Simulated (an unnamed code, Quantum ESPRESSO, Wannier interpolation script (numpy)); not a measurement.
# free-standing triangular Nb monolayer, spacing 2.603 A: spin Hall conductivity from Wannier functions

Wanted: a Wannier model of free-standing triangular Nb monolayer, spacing 2.603 A with spin–orbit coupling and its spin Hall conductivity.

Main program and level: unnamed code; PBE, plane waves, spinors with spin–orbit coupling; Wannier interpolation.

Most raw output is cut from this account.

### Step 1. The starting structure

The cell holds 1 atom: 1 Nb. Cell: a = 2.603 Å, b = 2.603 Å, c = 14.000 Å, α = 90.0°, β = 90.0°, γ = 120.0°. model lattice. Vacuum lies along c.

 

### Step 2. SCF on spinors

Without spin–orbit coupling the anomalous Hall conductivity of a collinear magnet vanishes, so the run uses two-component states. It also sets the energy scale for the windows of the Wannier step. With the coupling on, the direction of the moments lowers the symmetry and decides which components may be finite. A path through the zone is solved too, as a test for the model.

Starting order: parallel moments, majority spin along (0.00, 0.00, 1.00).

Contents of input.yaml:

```yaml
crystal:
  lattice:
    - [2.603, 0.0, 0.0]
    - [-1.3015, 2.254264, 0.0]
    - [0.0, 0.0, 14.0]
  atoms:
    - { symbol: Nb, position: [0.0, 0.0, 0.5], spin: 1.0, spin_axis: [0.0, 0.0, 1.0] }
kpoints:
  mp_grid: { grid: [9, 9, 1] }
  band_path:
    path:
      - [0.0, 0.0, 0.0]
      - [0.5000000105, -1.4e-08, 0.0]
      - [0.3333333403, 0.3333333124, 0.0]
      - [0.0, 0.0, 0.0]
    npoints: 15
scf:
  occupations: { method: fermi_dirac, width: 0.05 }
  n_extra_bands: 15
  max_iter: 120
hamiltonian:
  xc: pbe
  pseudopotentials: { kind: nc_fr }
magnetization:
  noncollinear: true
  spin_orbit: true
basis:
  ecutwfc: 890.0
output:
  write_bands: true
  eigenvalues: true
checkpoint:
  write: ck
```

The run is started by

```sh
$ dft run input.yaml --threads 2 --pin off --max-ram 6144MiB --backend cpu --events-out ev --progress --plain --runs-dir out
```

Wall time 36 s (2 threads of Arm Neoverse V1, shared host); peak memory 0.61 GiB.

Read from the output:

| Property | Result |
| --- | --- |
| Fermi energy | 0.3603 eV |
| magnetization | 0 μB |

The spin moment about the atom, smooth weight 0.5 Å wide vanishes on all atoms.

The moments are lost.

The cutoff lies under the one recommended for these potentials, to save time; total energies need not be converged at it.

### Step 3. Overlaps and projections

Hall sums need up to millions of k-points, far too many to solve directly. Wannier functions carry the Hamiltonian from a coarse mesh to any point. States in the frozen window are kept exactly on the mesh, and the wide outer window gives the s and p orbitals states to project on.

Trial orbitals: Nb 5s, Nb 5p and Nb 4d (18 spinor functions). The windows are counted from the Fermi energy of the run before: outer to 38.0 eV above it, frozen to 3.0 eV.

input.yaml, the sections that differ from step 2:

```yaml
kpoints:
  mp_grid: { grid: [9, 9, 1] }
checkpoint:
  read: ck
  post_process_only: true
output:
  wannier:
    kmesh: [6, 6, 1]
    projections:
      - { species: Nb, l: s, shell: 5 }
      - { species: Nb, l: p, shell: 5 }
      - { species: Nb, l: d, shell: 4 }
    seedname: w
    disentanglement: { window: [-4.31, 38.36], frozen_window: [-4.31, 3.36] }
# crystal, scf, hamiltonian, magnetization, basis: as in step 2
```

It took 2.3 min on 2 threads; peak memory 1.1 GiB.

The run warns that some states missed the solver's threshold; the test on the path below shows whether that reached the model.

The run wrote the overlaps, projections and energies for the next step.

### Step 4. Sums over the zone

The spin Berry curvature peaks sharply where spin–orbit coupling splits states near the Fermi energy, so the sum is repeated on finer meshes, and a temperature smooths the occupation step.

A script picks the subspace from the projections, lowers the spread by a short descent, and takes spin and orbital operators from the orthonormalised projections. Pairs of states closer than 0.02 eV are damped in the spin and orbital sums (the key broadening serves the optics alone). Meshes are rounded to multiples of the Wannier mesh, and the results are averaged over the point group, which imposes its zeros and equalities. The tops of the windows are set anew from the energies on the Wannier mesh. The key l_leaves_out drops the listed p shells from the orbital operator. The cell holds 14.0 Å along the normal, vacuum included. Logs give S/cm of that cell; tables and results give the sheet's conductance, and components with a current or field along the normal have no meaning. The axis is that of the majority spin, which the programs print as a positive magnetization.

Contents of berry.in:

```
seed = w
model = projections
fermi_energy = 0.36029
temperature = 200
threads = 2
electrons = 5
meshes = 72 72 1  156 156 1  234 234 1
reduce_mesh = true
outer_window = -4.31 37.64
frozen_window = -4.31 3.36
subspace_iterations = 15
spread_steps = 150
start = atomic
l_leaves_out = 2  # p shells of the metals
broadening = 0.2
bands_file = bands.tsv
path = 0 0 0  0.50000001 -1.4e-08 0  0.33333334 0.33333331 0  0 0 0
check_window = 1.5
```

The run is started by

```sh
$ python berry.py berry.in
```

The job ended after 9.7 s (2 threads; peak memory 0.33 GiB).

Counting electrons on the dense mesh moves the Fermi energy by -67 meV from the typed one; the mesh and smearing of the self-consistent run and the miss of the model all enter. All sums of the script use the moved value.

The model follows the run's bands within 1.5 eV of the Fermi energy to 25 meV r.m.s. and 78 meV at worst, inside the 50 and 400 meV that were set as limits.

Wannier model against the run's bands. The electronic bands at the labelled points (eV, zero at the Fermi level of the self-consistent run; # counts the bands kept):

```tsv
point	#1	#2	#3	#4	#5	#6	#7	#8
Γ	-4.52	-4.52	-1.73	-1.73	0.34	0.34	0.42	0.42
0.47 of the way	-3.00	-2.99	-0.87	-0.87	-0.67	-0.67	0.13	0.13
M	-4.35	-4.35	-2.74	-2.74	2.01	2.01	3.38	3.38
0.53 of the way	-2.67	-2.67	-2.17	-2.17	1.12	1.13	2.23	2.24
K	-0.97	-0.97	-0.92	-0.92	0.05	0.05	0.16	0.16
0.47 of the way	-1.71	-1.71	-1.49	-1.49	-0.98	-0.98	0.33	0.33
Γ	-4.52	-4.52	-1.73	-1.73	0.34	0.34	0.42	0.42
```

The same for DFT:

```tsv
point	#1	#2	#3	#4	#5	#6	#7	#8
Γ	-4.52	-4.52	-1.73	-1.73	0.34	0.34	0.42	0.42
M	-4.35	-4.35	-2.74	-2.74	2.01	2.01	3.18	3.18
K	-0.97	-0.97	-0.92	-0.92	0.04	0.04	0.16	0.16
Γ	-4.52	-4.52	-1.73	-1.73	0.34	0.34	0.42	0.42
```

On the meshes from coarse to fine the spin Hall component z:xy at 200 K reads -0.437, -0.446 and -0.449 (hbar/e) e²/h. The last step changes it by under 1 %, so at the Fermi energy the sum has settled for this model.

T = 200 K, mesh [234, 234, 1]. The spin Hall conductivity, z:xy by shift of the Fermi energy, zero at the neutral filling:

```tsv
shift of the Fermi energy (eV)	spin Hall conductivity, z:xy ((hbar/e) e²/h)
-1.50	1.35
-1.40	0.703
-1.35	0.333
-1.25	-0.028
-1.20	-0.126
-1.10	-0.123
-1.00	-0.229
-0.95	-0.45
-0.85	-1.27
-0.75	-0.327
-0.70	-0.109
-0.60	0.03
-0.55	0.154
-0.45	0.322
-0.35	-0.119
-0.30	-0.169
-0.20	-0.209
-0.10	-0.287
-0.05	-0.351
0.00	-0.449
0.05	-0.63
0.10	-0.935
0.20	-1.17
0.30	-0.851
0.35	-0.871
0.45	-1.1
0.55	-1.01
0.60	-0.77
0.70	-0.404
0.75	-0.322
0.85	-0.199
0.95	-0.118
1.00	-0.086
1.10	-0.035
1.20	0.008
1.25	0.033
1.35	0.096
1.40	0.147
1.50	0.427
```

### Step 5. Size in conductance quanta

The log gives -124.3 (ħ/e) × S/cm for a cell 14.00 Å high. A sheet's conductance is that value times the height: -124.3 S/cm × 14.00×10⁻⁸ cm = -1.740×10⁻⁵ S. One quantum is e²/h = 3.874×10⁻⁵ S, so the sheet carries -0.449 (ħ/e) × e²/h, whatever the vacuum.

### Step 6. What came out

```
state                                                     : non-magnetic
spin Hall conductivity z:xy (spin:current,field) at 200 K : -0.449 (hbar/e) e²/h
Wannier functions                                         : 18, miss along the path 25 meV r.m.s. near the Fermi energy
```

The spin Hall conductivity z:xy is -0.449 (hbar/e) e²/h. Within ±1.0 eV this spin Hall component is largest in size, about -1.3, with the Fermi energy shifted by -0.85 eV, and it changes sign in that range; away from zero shift the mesh wasn't checked. Only the intrinsic part is computed; wherever there are carriers, scattering adds side-jump and skew parts of either sign. The typed moments were lost or fell under 0.15 μB, so the values are those of a state taken as non-magnetic. The atoms were not relaxed.

[Logs and program files are shortened in this print: banners, set-up blocks, solver, clock and traceback lines can be left out without a mark of their own.]

[Logs are printed without paths, hosts, clocks, repeated set-up lines and the standing remarks that a program may print on its own settings, such as how far it seeks lower states.]

[Hosts, paths, dates, database ids (printed as entryN), source tags and the programs' standing remarks are cut or masked in the printed files.]

[Where a cell is said to come from a database of computed structures, the database is the Materials Project.]

[Lattice constants of own cells that a recipe calls measured were typed without a cited source.]

[This study's Quantum ESPRESSO runs used version 7.5.]
